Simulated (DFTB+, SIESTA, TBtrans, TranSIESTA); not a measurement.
# Green-function transport: 1,4-benzenediamine between two Au chains, part 3 of 4

A study of how the conductance of 1,4-benzenediamine between two Au chains changes with the level of theory. The current runs along the third cell vector; the first and last atoms are layers of the leads.

SIESTA 5.4.2, TranSIESTA 5.4.2, TBtrans 5.4.2, DFTB+ 25.1 and DFTB+ 25.1, with a numpy script; PBE, numerical atomic orbitals (DZP), PseudoDojo norm-conserving files converted to PSML; other levels are named step by step (the session's first sound run).

So far, conductance (G₀): step 4 (T(E) at 0 V, case PBE, DZP) 0.112. Also open channels of the lead: step 4 1.000.

## 5. Self-consistent junction, 0 V, case basis SZ

This step: PBE, numerical atomic orbitals (SZ), PseudoDojo norm-conserving files converted to PSML; open system by non-equilibrium Green functions (TranSIESTA 5.4.2).

Changed here: basis SZ. A smaller basis is cheaper as a rule and a larger one more complete; the conductance shows what that is worth. The electrode was run again at this level first.

DEV.fdf

```
SystemLabel DEV
NumberOfAtoms 26
NumberOfSpecies 4
%block ChemicalSpeciesLabel
  1 79 Au
  2 1 H
  3 7 N
  4 6 C
%endblock ChemicalSpeciesLabel
LatticeConstant 1.0 Ang
%block LatticeVectors
  10.797709 0.000000 0.000000
  0.000000 9.419492 0.000000
  0.000000 0.000000 32.194300
%endblock LatticeVectors
AtomicCoordinatesFormat Ang
%block AtomicCoordinatesAndAtomicSpecies
  5.398854 4.709746 1.300000 1
  5.398854 4.709746 3.900000 1
  5.398854 4.709746 6.500000 1
  5.398854 4.709746 9.100000 1
  5.398854 4.709746 11.700000 1
  4.555804 3.250004 13.184350 2
  6.241897 3.250000 13.184350 2
  5.398852 3.742430 13.461931 3
  5.398853 4.146803 14.801447 4
  7.547705 4.274316 14.950603 2
  3.250000 4.274320 14.950605 2
  6.597740 4.450983 15.446959 4
  4.199966 4.450986 15.446960 4
  6.597741 4.968508 16.747340 4
  4.199967 4.968510 16.747341 4
  7.547706 5.145177 17.243694 2
  3.250003 5.145179 17.243696 2
  5.398855 5.272690 17.392853 4
  5.398856 5.677063 18.732370 3
  6.241903 6.169489 19.009950 2
  4.555810 6.169492 19.009950 2
  5.398854 4.709746 20.494300 1
  5.398854 4.709746 23.094300 1
  5.398854 4.709746 25.694300 1
  5.398854 4.709746 28.294300 1
  5.398854 4.709746 30.894300 1
%endblock AtomicCoordinatesAndAtomicSpecies
XC.Functional GGA
XC.Authors PBE
PAO.BasisSize SZ
PAO.EnergyShift 0.01 Ry
PAO.SplitNorm 0.15
Mesh.Cutoff 300 Ry
ElectronicTemperature 300 K
Spin non-polarized
MaxSCFIterations 200
SCF.MustConverge true
SCF.DM.Tolerance 0.002
SCF.H.Tolerance 0.03 eV
TS.SCF.DM.Tolerance 0.0001
TS.SCF.H.Tolerance 2.205e-04 Ry
SCF.Mixer.Method Pulay
SCF.Mixer.Weight 0.1
SCF.Mixer.History 10
WriteMullikenPop 1
%block kgrid.MonkhorstPack
  1 0 0 0.0
  0 1 0 0.0
  0 0 5 0.0
%endblock kgrid.MonkhorstPack
%block TS.Elecs
  Left
  Right
%endblock TS.Elecs
%block TS.Elec.Left
  HS ELEC.TSHS
  chemical-potential Left
  semi-inf-direction -A3
  electrode-position 1
  bulk true
  Eta 0.0001 eV
  Out-of-core true
  tbt.Out-of-core false
%endblock TS.Elec.Left
%block TS.Elec.Right
  HS ELEC.TSHS
  chemical-potential Right
  semi-inf-direction +A3
  electrode-position end -1
  bulk true
  Eta 0.0001 eV
  Out-of-core true
  tbt.Out-of-core false
%endblock TS.Elec.Right
%block TS.ChemPots
  Left
  Right
%endblock TS.ChemPots
%block TS.ChemPot.Left
  mu V/2
  contour.eq
    begin
      C-Left
      T-Left
    end
%endblock TS.ChemPot.Left
%block TS.Contour.C-Left
  part circle
  from -130.0 eV + V/2 to -10 kT + V/2
  points 40
  method g-legendre
%endblock TS.Contour.C-Left
%block TS.Contour.T-Left
  part tail
  from prev to inf
  points 10
  method g-fermi
%endblock TS.Contour.T-Left
%block TS.ChemPot.Right
  mu -V/2
  contour.eq
    begin
      C-Right
      T-Right
    end
%endblock TS.ChemPot.Right
%block TS.Contour.C-Right
  part circle
  from -130.0 eV - V/2 to -10 kT - V/2
  points 40
  method g-legendre
%endblock TS.Contour.C-Right
%block TS.Contour.T-Right
  part tail
  from prev to inf
  points 10
  method g-fermi
%endblock TS.Contour.T-Right
TS.Elecs.Neglect.Principal true
TS.Contours.Eq.Pole 2.5 eV
%block TS.Contours.nEq
  neq
%endblock TS.Contours.nEq
%block TS.Contour.nEq.neq
  part line
  from -|V|/2 - 5 kT to |V|/2 + 5 kT
  delta 0.02 eV
  method mid-rule
%endblock TS.Contour.nEq.neq
Diag.ParallelOverK true
SaveElectrostaticPotential true
DM.UseSaveDM true
SolutionMethod transiesta
TS.Voltage 0 eV
TS.SCF.dQ.Converge false
TS.Contours.nEq.Eta 0.005 eV
```

The run is started by

```
> OMP_NUM_THREADS=1 siesta DEV.fdf > szp.scf0.out
```

Output:

```text
[...]
initatomlists: Number of atoms, orbitals, and projectors:     26   140   354
siesta: k-grid: Number of k-points = 3
ts: Voltage                                         =    0.0000 Volts
Attempting to read DM, EDM from TSDE file... Failed...
Attempting to read DM from file... Failed...
InitMesh: MESH = 120 x 100 x 360 = 4320000
[...]
iscf     Eharris(eV)        E_KS(eV)     FreeEng(eV)     dDmax    Ef(eV) dHmax(eV)
[...]
ts-scf:    8   -49534.814001   -49534.843254   -49534.843254  0.003970 -2.118051  0.040348
[...]
ts-q:   117.838    56.834     0.138    56.834     0.138 -0.248E-02
ts-scf:   11   -49534.850135   -49534.850804   -49534.850804  0.000097 -2.118051  0.000491
[...]
SCF Convergence by DM+H criterion
max |DM_out - DM_in|         :     0.0000970706
max |H_out - H_in|      (eV) :     0.0004914581
     Q(TS) - Q(dev)          :    -0.0024793910
SCF cycle converged after 11 iterations
Total charge                  [Q]  :    231.99752
Excess charge                [dQ]  : -2.47939E-03
siesta:         Total =  -41916.102863
siesta:         Fermi =      -2.118051
dhscf: Vacuum level (max, mean) =    0.716790   -0.153345 eV
Job completed
```

Elapsed: 3.6 min, on 1 MPI rank of Intel Xeon 6975P-C (Granite Rapids), shared host; peak memory 0.66 GiB.

Numbers from this step:

- orbitals: 140
- excess charge of the open region: -0.00248 e

The open region is not held to a fixed charge; it ends 0.0025 electron under neutrality, which is small. The largest force on an atom between the electrode layers and over 3 Å from them is 4.5 eV/Å, so this geometry lies far from its minimum at this level.

## 6. Transmission at zero bias, case basis SZ

This step: PBE, numerical atomic orbitals (SZ), PseudoDojo norm-conserving files converted to PSML; open system by non-equilibrium Green functions (TBtrans 5.4.2).

TBT.fdf

```
TS.Voltage 0 eV
%block TBT.k
  1 0 0 0.0
  0 1 0 0.0
  0 0 1 0.0
%endblock TBT.k
%block TBT.Contour.line
  from -2.0125 eV to 2.0125 eV
  delta 0.025 eV
  method mid-rule
%endblock TBT.Contour.line
TBT.T.Bulk true
TBT.DOS.Gf true
TBT.T.Eig 3
TBT.Elecs.Eta 0.0001 eV
TBT.DOS.A true
TBT.Current.Orb true
%include DEV.fdf
```

The run is started by

```
> OMP_NUM_THREADS=1 tbtrans TBT.fdf > szp.tbt0.out
```

Output:

```text
[set-up: chosen lines alone; mixer, timer, moment and ruler lines and repeats of a warning are left out throughout]
                           *  WELCOME TO TBtrans  *
reinit: Reading from file TBT.fdf
reinit: System Label: DEV
tbt: Number of transport k-points = 1
tbt: Electronic temperature (reference)             =  300.0000 K
tbt: No applied bias
tbt:           >> Electrodes <<
tbt: >> Left
tbt:   Chemical shift                               =    0.000000 eV
tbt:   Electronic temperature                       =  300.000000 K
[...]
tbt:   Electronic temperature                       =  300.000000 K
tbt:   Electrode self-energy imaginary Eta          =  0.1000E-03 eV
ts:              >> TBtrans contour <<
 Left principal cell is perfect!
 Right principal cell is perfect!
Region (20): [A]-device
  [ 4 -- 23 ]
  [ 1 -- 3 ]
  [ 4 -- 5 ]
  [ 24 -- 26 ]
  [ 22 -- 23 ]
Region (4): [TRI] device region
tbt: [memory] sum of electrode and sparse: 309.414 kB
tbt: Estimated file size of DEV.TBT.nc: 2.429 MB
[...]
Currents (ensure entire Fermi function window):
Left -> Right, V [V] / I [A]:  0.00000     V /  0.00000     A
Left -> Right, V [V] / P [W]:  0.00000     V /  0.00000     W
```

Wall time 1.2 s (1 MPI rank); peak memory 0.23 GiB.

One spin. The transmission by energy, zero at the Fermi level:

| energy (eV) | transmission |
| --- | --- |
| -2.000 | 0.00696 |
| -1.900 | 0.00837 |
| -1.800 | 0.0108 |
| -1.700 | 0.0142 |
| -1.600 | 0.0193 |
| -1.500 | 0.0276 |
| -1.400 | 0.0496 |
| -1.300 | 0.0710 |
| -1.200 | 0.0776 |
| -1.100 | 0.0846 |
| -1.000 | 0.0925 |
| -0.900 | 0.102 |
| -0.800 | 0.114 |
| -0.700 | 0.128 |
| -0.600 | 0.145 |
| -0.500 | 0.168 |
| -0.400 | 0.198 |
| -0.300 | 0.238 |
| -0.200 | 0.302 |
| -0.100 | 0.318 |
| 0.000 | 0.307 |
| 0.100 | 0.334 |
| 0.200 | 0.387 |
| 0.300 | 0.470 |
| 0.400 | 0.589 |
| 0.500 | 0.746 |
| 0.600 | 0.912 |
| 0.700 | 0.999 |
| 0.800 | 0.926 |
| 0.900 | 0.737 |
| 1.000 | 0.540 |
| 1.100 | 0.387 |
| 1.200 | 0.281 |
| 1.300 | 0.209 |
| 1.400 | 0.159 |
| 1.500 | 0.124 |
| 1.600 | 0.0987 |
| 1.700 | 0.0801 |
| 1.800 | 0.0661 |
| 1.900 | 0.0553 |
| 2.000 | 0.0467 |

The conductance is 0.313 G0, 2.8 times that of the case PBE, DZP.

## 7. The junction as a periodic cell, case GFN1-xTB

This step: GFN1-xTB Hamiltonian of the periodic cell between leads' self-energies (DFTB+ 25.1).

Changed here: GFN1-xTB. A cheaper Hamiltonian on the same geometry shows what the approximation costs. The periodic cell gives self-consistent charges, from which the Hamiltonian is then written out; one principal layer of the lead was run in the same way.

dftb_in.hsd

```
Geometry = GenFormat {
  <<< "geo.gen"
}
Hamiltonian = xTB {
  Method = "GFN1-xTB"
  SccTolerance = 1e-06
  MaxSccIterations = 300
  Mixer = Broyden {
    MixingParameter = 0.1
  }
  Filling = Fermi {
    Temperature [K] = 300
  }
  KPointsAndWeights = SupercellFolding {
    1 0 0
    0 1 0
    0 0 2
    0.0 0.0 0.0
  }
}
Options {
  WriteChargesAsText = Yes
}
Analysis {
  MullikenAnalysis = Yes
  PrintForces = Yes
}
ParserOptions {
  ParserVersion = 14
}
```

geo.gen

```
26 S
  Au H N C
   1 1     5.398854     4.709746     1.300000
   2 1     5.398854     4.709746     3.900000
   3 1     5.398854     4.709746     6.500000
   4 1     5.398854     4.709746     9.100000
   5 1     5.398854     4.709746    11.700000
   6 2     4.555804     3.250004    13.184350
   7 2     6.241897     3.250000    13.184350
   8 3     5.398852     3.742430    13.461931
   9 4     5.398853     4.146803    14.801447
  10 2     7.547705     4.274316    14.950603
  11 2     3.250000     4.274320    14.950605
  12 4     6.597740     4.450983    15.446959
  13 4     4.199966     4.450986    15.446960
  14 4     6.597741     4.968508    16.747340
  15 4     4.199967     4.968510    16.747341
  16 2     7.547706     5.145177    17.243694
  17 2     3.250003     5.145179    17.243696
  18 4     5.398855     5.272690    17.392853
  19 3     5.398856     5.677063    18.732370
  20 2     6.241903     6.169489    19.009950
  21 2     4.555810     6.169492    19.009950
  22 1     5.398854     4.709746    20.494300
  23 1     5.398854     4.709746    23.094300
  24 1     5.398854     4.709746    25.694300
  25 1     5.398854     4.709746    28.294300
  26 1     5.398854     4.709746    30.894300
  0.0 0.0 0.0
  10.797709 0.000000 0.000000
  0.000000 9.419492 0.000000
  0.000000 0.000000 32.194300
```

The run is started by

```
> OMP_NUM_THREADS=1 dftb+ > dftb.out
```

Output:

```text
|  DFTB+ development version (commit: a23bfb2)
[...]
WARNING!
-> Dipole printed for extended system : value printed is not well defined
[...]
Mode:                        Static calculation
Self consistent charges:     Yes
SCC-tolerance:                 0.100000E-05
Max. scc iterations:                    300
[...]
Electronic solver:           Relatively robust
Mixer:                       Broyden mixer
[...]
-> parametrization:          GFN1-xTB
-> repulsion:                Yes
-> dispersion:               Yes
-> halogen bonding:          Yes
-> electrostatics:           Yes
   -> isotropic:             Yes
   -> anisotropic:           No
   -> third-order:           Yes
[...]
Included shells:            Au:  d, s, p
                             H:  s, s2
                             N:  s, p
                             C:  s, p
[...]
***  Geometry step: 0
 iSCC Total electronic   Diff electronic      SCC error
    1   -0.63186836E+02    0.00000000E+00    0.15154109E+01
    2   -0.63312473E+02   -0.63186836E+02    0.10804793E+01
    3   -0.62583841E+02   -0.12563745E+00    0.95260004E+00
    4   -0.63307664E+02    0.72863191E+00    0.39739258E+00
    5   -0.63307233E+02   -0.72382300E+00    0.21282065E+00
    6   -0.63381920E+02    0.43112325E-03    0.16072325E+00
    7   -0.63398498E+02   -0.74686682E-01    0.60741036E-01
    8   -0.63400521E+02   -0.16578296E-01    0.27002595E-01
    9   -0.63399246E+02   -0.20227621E-02    0.35868168E-01
   10   -0.63400859E+02    0.12745712E-02    0.15036919E-01
   11   -0.63400882E+02   -0.16126904E-02    0.95520664E-02
   12   -0.63400956E+02   -0.22533884E-04    0.66091990E-02
   13   -0.63400991E+02   -0.74067938E-04    0.30719435E-02
   14   -0.63400997E+02   -0.35299073E-04    0.13340571E-02
   15   -0.63401002E+02   -0.57498392E-05    0.13240069E-02
   16   -0.63400998E+02   -0.51963353E-05    0.67406443E-03
   17   -0.63400997E+02    0.36486703E-05    0.25864477E-03
   18   -0.63400997E+02    0.12108607E-05    0.17688107E-03
   19   -0.63400997E+02    0.11256662E-06    0.43893694E-04
[...]
20   -0.63400996E+02    0.54401880E-06    0.22781347E-04
   21   -0.63400996E+02    0.50064621E-07    0.15135460E-04
   22   -0.63400996E+02    0.39204870E-07    0.38281839E-05
   23   -0.63400996E+02    0.56477802E-07    0.34581136E-05
   24   -0.63400996E+02   -0.23319799E-08    0.12602063E-05
   25   -0.63400996E+02    0.21213189E-07    0.10708082E-05
[...]
26   -0.63400996E+02    0.53314224E-08    0.89501404E-06
Total Energy:                      -63.0563057676 H        -1715.8494 eV
Extrapolated to 0K:                -63.0568768779 H        -1715.8649 eV
Total Mermin free energy:          -63.0574479881 H        -1715.8805 eV
```

Numbers from this step:

```yaml
fermi_energy: -10.44 eV
```

## 8. T(E) at 0 V, case GFN1-xTB

run.py

```python
import json, re
import numpy as np
from numpy.linalg import inv, eigh, eigvalsh

Ha = 27.211386
n_lead, slices = 3, [0, 3, 18, 23]      # atoms of a principal layer; first atom of each slice of the device
order = list(range(26))      # atoms of the device by height
energies = np.arange(-2.0125, 2.0125 + 1e-9, 0.025)
eta, temperature, mesh, align = 0.0001, 300, (1, 1), True


def read(path):
    """Blocks (atom, neighbour, cell, matrix) of hamreal1.dat or overreal.dat."""
    words = re.sub(r'#.*', '', open(path).read()).split()
    n = int(words[0])
    norb = [int(w) for w in words[3:1 + 3 * n:3]]
    blocks, i = [], 1 + 3 * n
    while i < len(words):
        a, b, cell = int(words[i]) - 1, int(words[i + 2]) - 1, [int(w) for w in words[i + 3:i + 6]]
        m = np.array(words[i + 6:i + 6 + norb[a] * norb[b]], float).reshape(norb[a], norb[b])
        blocks.append((a, b, cell, m))
        i += 6 + m.size
    return np.r_[0, np.cumsum(norb)], blocks


def matrix(data, k, R):
    """The block between cell 0 and cell R along the current, at wave vector k across it."""
    at, blocks = data
    M = np.zeros((at[-1], at[-1]), complex)
    for a, b, c, m in blocks:
        phase = np.exp(2j * np.pi * (k[0] * c[0] + k[1] * c[1]))
        if c[2] == R:
            M[at[a]:at[a + 1], at[b]:at[b + 1]] += m * phase
        if c[2] == -R and a != b:      # a pair of unlike atoms is listed once
            M[at[b]:at[b + 1], at[a]:at[a + 1]] += m.T * phase.conjugate()
    return M


def fermi_level(folder):
    return float(re.search(r'Fermi level:.*H +(\S+) eV', open(folder + '/detailed.out').read())[1])


def surface(a0, a1):
    es, e, a, b = a0.copy(), a0.copy(), a1[0].copy(), a1[1].copy()
    for _ in range(200):
        g = inv(e)
        ag, bg = a @ g, b @ g
        es, e = es - ag @ b, e - ag @ b - bg @ a
        a, b = -ag @ a, -bg @ b
        if abs(a).max() < 1e-11:
            break
    return inv(es)


files = {f: [read(f'{f}/{x}') for x in ('hamreal1.dat', 'overreal.dat')] for f in ('lead', 'device')}
fermi = fermi_level('device')
at = files['device'][0][0]
cut = [np.concatenate([np.arange(at[a], at[a + 1]) for a in order[i:j]]) for i, j in zip(slices, slices[1:] + [len(order)])]
points = [(i, j) for i in range(mesh[0]) for j in range(mesh[1]) if (i, j) <= (-i % mesh[0], -j % mesh[1])]
weights = [(1 if (i, j) == (-i % mesh[0], -j % mesh[1]) else 2) / (mesh[0] * mesh[1]) for i, j in points]
T, N, top, tail, dropped = np.zeros(len(energies)), np.zeros(len(energies)), np.zeros((3, len(energies))), 0.0, 0.0
for (i, j), w in zip(points, weights):
    k = (i / mesh[0], j / mesh[1])
    H, S = Ha * matrix(files['device'][0], k, 0), matrix(files['device'][1], k, 0)
    (H0, H1, H2), (S0, S1) = [Ha * matrix(files['lead'][0], k, R) for R in range(3)], [matrix(files['lead'][1], k, R) for R in range(2)]
    n = len(H0)
    shift = np.mean(np.diag(H)[:n] - np.diag(H0)).real if align else fermi - fermi_level('lead')
    H0, H1, zero = H0 + shift * S0, H1 + shift * S1, fermi_level('lead') + shift
    tail = max(tail, abs(H2).max())
    dropped = max([dropped] + [abs(H[np.ix_(a, b)]).max() for a, b in zip(cut, cut[2:])])
    for m, e in enumerate(energies):
        z = zero + e + 1j * eta
        a0, up, down = z * S0 - H0, z * S1 - H1, z * S1.conj().T - H1.conj().T
        sl, sr = down @ surface(a0, (down, up)) @ up, up @ surface(a0, (up, down)) @ down
        gl, gr = 1j * (sl - sl.conj().T), 1j * (sr - sr.conj().T)
        A = (zero + e) * S - H
        g = g1 = inv(A[np.ix_(cut[0], cut[0])] - sl)
        for a, b in zip(cut, cut[1:]):
            v = A[np.ix_(a, b)]
            g = inv(A[np.ix_(b, b)] - v.conj().T @ g @ v - (sr if b is cut[-1] else 0))
            g1 = -g1 @ v @ g
        x, u = eigh(gl)
        root = u * np.sqrt(x.clip(0))
        t = eigvalsh(root.conj().T @ g1 @ gr @ g1.conj().T @ root)[::-1].clip(0)
        bulk = inv(a0 - sl - sr)
        T[m] += w * t.sum()
        N[m] += w * np.trace(gl @ bulk @ gr @ bulk.conj().T).real
        top[:, m] += w * t[:3]

print(f'orbitals: device {at[-1]}, principal layer {n}; slices {len(cut)}; k points {len(points)}')
print(f'Fermi level of the device cell {fermi:.4f} eV; shift of the lead {shift:.4f} eV; zero of energy (Fermi level of the lead) {zero:.4f} eV')
print(f'largest element left out: past the next layer of the lead {tail:.1e} eV, between slices {dropped:.1e} eV')
print('  E-E_F (eV)   T (one spin)   channels   three largest eigenchannels')
for row in zip(energies, T, N, *top):
    print('%10.3f  %12.4e  %9.4f  %10.3e %10.3e %10.3e' % row)
kT = 8.617333e-5 * temperature
fine = np.linspace(energies[0], energies[-1], 6001)
y = np.exp(np.interp(fine, energies, np.log(T + 1e-30)))
f = 1 / (1 + np.exp(np.clip(fine / kT, -200, 200)))
G = np.trapezoid(y * f * (1 - f) / kT, fine)
seebeck = -np.trapezoid(y * f * (1 - f) / kT * fine, fine) / (G * temperature) * 1e6
print(f'conductance at {temperature} K: {G:.5g} G0 a cell; thermopower {seebeck:.4g} uV/K')
json.dump(dict(E=energies.tolist(), T=T.tolist(), N=N.tolist(), top=top.tolist(), G=G, seebeck=seebeck, tail=tail, dropped=dropped,
               shift=shift, orbitals=int(at[-1]), lead=n), open('result.json', 'w'))
```

device/dftb_in.hsd, as its differences from dftb_in.hsd of step 7:

```diff
@@ -19,9 +19,7 @@
   }
+  ReadInitialCharges = Yes
 }
 Options {
-  WriteChargesAsText = Yes
-}
-Analysis {
-  MullikenAnalysis = Yes
-  PrintForces = Yes
+  ReadChargesAsText = Yes
+  WriteRealHS = Yes
 }
```

The run is started by

```
> (cd lead && OMP_NUM_THREADS=1 dftb+ > dump.out)
> (cd device && OMP_NUM_THREADS=1 dftb+ > dump.out)
> OMP_NUM_THREADS=1 python run.py
```

Output:

```text
orbitals: device 138, principal layer 27; slices 4; k points 1
Fermi level of the device cell -10.4355 eV; shift of the lead 0.5699 eV; zero of energy (Fermi level of the lead) -10.4645 eV
largest element left out: past the next layer of the lead 9.2e-05 eV, between slices 1.3e-04 eV
  E-E_F (eV)   T (one spin)   channels   three largest eigenchannels
    -2.013    2.0949e-01     0.9996   2.095e-01  2.241e-13  2.507e-17
    -1.988    3.8089e-01     0.9996   3.809e-01  9.672e-13  2.814e-17
    -1.963    6.0900e-01     0.9996   6.090e-01  1.404e-11  7.601e-16
    -1.938    8.0855e-01     2.9871   8.085e-01  1.362e-05  2.148e-09
    -1.913    7.7191e-01     2.9931   7.718e-01  6.374e-05  2.655e-08
[... further lines left out ...]
     1.912    2.7374e-02     0.9998   2.737e-02  6.238e-18  1.056e-20
     1.937    2.8418e-02     0.9998   2.842e-02  1.155e-17  8.240e-18
     1.962    2.9561e-02     0.9998   2.956e-02  2.323e-17  2.000e-20
     1.987    3.0816e-02     0.9998   3.082e-02  5.299e-17  2.808e-20
     2.012    3.2197e-02     0.9998   3.220e-02  1.531e-16  3.987e-20
conductance at 300 K: 0.033296 G0 a cell; thermopower 36.23 uV/K
```

One spin. Transmission against energy, zero at the Fermi level:

| energy (eV) | transmission |
| --- | --- |
| -1.988 | 0.381 |
| -1.938 | 0.809 |
| -1.913 | 0.772 |
| -1.812 | 0.405 |
| -1.712 | 0.553 |
| -1.613 | 0.723 |
| -1.512 | 0.823 |
| -1.413 | 0.896 |
| -1.312 | 0.969 |
| -1.212 | 0.999 |
| -1.188 | 1.00 |
| -1.113 | 1.000 |
| -1.012 | 0.716 |
| -0.912 | 0.0379 |
| -0.812 | 0.00138 |
| -0.713 | 0.00170 |
| -0.613 | 0.00736 |
| -0.512 | 0.0465 |
| -0.438 | 0.329 |
| -0.412 | 0.0910 |
| -0.312 | 0.239 |
| -0.287 | 0.252 |
| -0.212 | 0.158 |
| -0.113 | 0.0612 |
| -0.013 | 0.0335 |
| 0.113 | 0.0225 |
| 0.212 | 0.0193 |
| 0.312 | 0.0177 |
| 0.412 | 0.0168 |
| 0.512 | 0.0162 |
| 0.613 | 0.0159 |
| 0.713 | 0.0157 |
| 0.812 | 0.0156 |
| 0.912 | 0.0155 |
| 0.988 | 0.0156 |
| 1.113 | 0.0159 |
| 1.212 | 0.0162 |
| 1.288 | 0.0166 |
| 1.413 | 0.0174 |
| 1.488 | 0.0182 |
| 1.613 | 0.0198 |
| 1.712 | 0.0216 |
| 1.788 | 0.0233 |
| 1.913 | 0.0274 |
| 1.988 | 0.0308 |

The conductance is 0.0333 G0, 0.30 times that of the case PBE, DZP. The thermopower is positive, since T(E) falls through the Fermi level.

(Part 3 of 4 ends here.)

[Logs are printed without paths, hosts, clocks, repeated set-up lines and the standing remarks that a program may print on its own settings, such as how far it seeks lower states.]

[Hosts, paths, dates, database ids (printed as entryN), source tags and the programs' standing remarks are cut or masked in the printed files.]

[The hand estimate by Mott's formula is printed only where it lies within 25 % of the full integral.]
